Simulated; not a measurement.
# GeCl2 (model cell, started as rutile), mode at Γ of 100.9i cm⁻¹, pattern of space group no. 6: energy from the parent against largest atomic shift, fitted and tested on a withheld row

System: GeCl2 (model cell, started as rutile), mode at Γ of 100.9i cm⁻¹, pattern of space group no. 6, 2 Ge and 4 Cl in the cell. Cell as run: a = 6.321, b = 6.321, c = 3.945 Å, angles 90.0, 90.0, 90.0°, 6 atoms. From the study “GeCl2 (model cell, started as rutile): following an unstable mode”.

Method: DFT r2SCAN, scalar-relativistic, plane waves, PAW. Settings shared by all rows: cutoff 500 eV. Each path keeps the symmetry of its pattern, so a lower phase may lie along a pattern not tried. The starting cell was built on a prototype and not taken from a measurement, so the phase need not exist.

The table, with one value held back:

```tsv
largest atomic shift (Å)	energy from the parent (meV/atom)
0	0.00
0.04	-0.89
0.08	?
0.14	-7.36
0.22	-4.59
0.32	44.03
```

Choose a law, fit it, and give the withheld energy from the parent (largest atomic shift = 0.08 Å).

**Law.** Measured from the parent, where it is zero, the energy is expanded in even powers of the amplitude, as for a mode whose two signs are alike. In symbols, E = c2 u² + c4 u⁴ + c6 u⁶, with energy from the parent in meV/atom.

**Fit.** Least squares on 4 rows gives c2 = -566.976, c4 = 9772.34 and c6 = -355.816.

```tsv
largest atomic shift (Å)	computed	fit	computed − fit
0.04	-0.89	-0.882	-0.008
0.14	-7.36	-7.361	0.001
0.22	-4.59	-4.590	0.000
0.32	44.03	44.030	0.000
```

The quadratic term is negative, so the parent is unstable along this mode; the fit's minimum lies at u = 0.17 Å, 8.23 meV/atom down.

**Prediction.** At largest atomic shift = 0.08 Å the law predicts -3.228 meV/atom. The computed value is -3.24 meV/atom, 0.012 below the prediction. The row lies between fitted rows, so this is an interpolation.

Wall times in the study that this comes from, which may hold more runs than are used here (GeCl2, cutoff 500 eV), all on 8 threads of Arm Neoverse N1, shared host:

| run | level | atoms | k-mesh | q-mesh | runs | wall time |
| --- | --- | --- | --- | --- | --- | --- |
| SCF | r2SCAN | 6 | 4×4×4 | – | 1 | 3.2 s |
| cell relaxation | r2SCAN | 6 | 4×4×6 | – | 1 | 19 s |
| SCF | r2SCAN, spin-orbit | 6 | 4×4×6 | – | 1 | 23 s |
| cell relaxation | r2SCAN | 6 | 4×4×8 | – | 3 | 14 s to 2.9 min each |
| DFPT phonons | r2SCAN | 6 | 4×4×8 | – | 1 | 4.4 min |
| DFPT phonons | r2SCAN | 6 | 4×4×8 | 1×1×2 | 1 | 4.8 min |
| SCF | r2SCAN | 12 | 4×4×4 | – | 21 | 11 to 21 s each |
| cell relaxation | r2SCAN | 12 | 4×4×4 | – | 3 | 1.9 to 2.9 min each |
| SCF | r2SCAN | 6 | 4×4×8 | – | 20 | 4.5 to 12 s each |
| cell relaxation | r2SCAN | 6 | 6×4×4 | – | 2 | 14 to 68 s each |
| DFPT phonons | r2SCAN | 6 | 6×4×4 | – | 2 | 8.5 to 9.5 min each |

[Logs are printed without paths, hosts, clocks, repeated set-up lines and the standing remarks that a program may print on its own settings, such as how far it seeks lower states.]

[Hosts, paths, dates, database ids (printed as entryN), source tags and the programs' standing remarks are cut or masked in the printed files.]
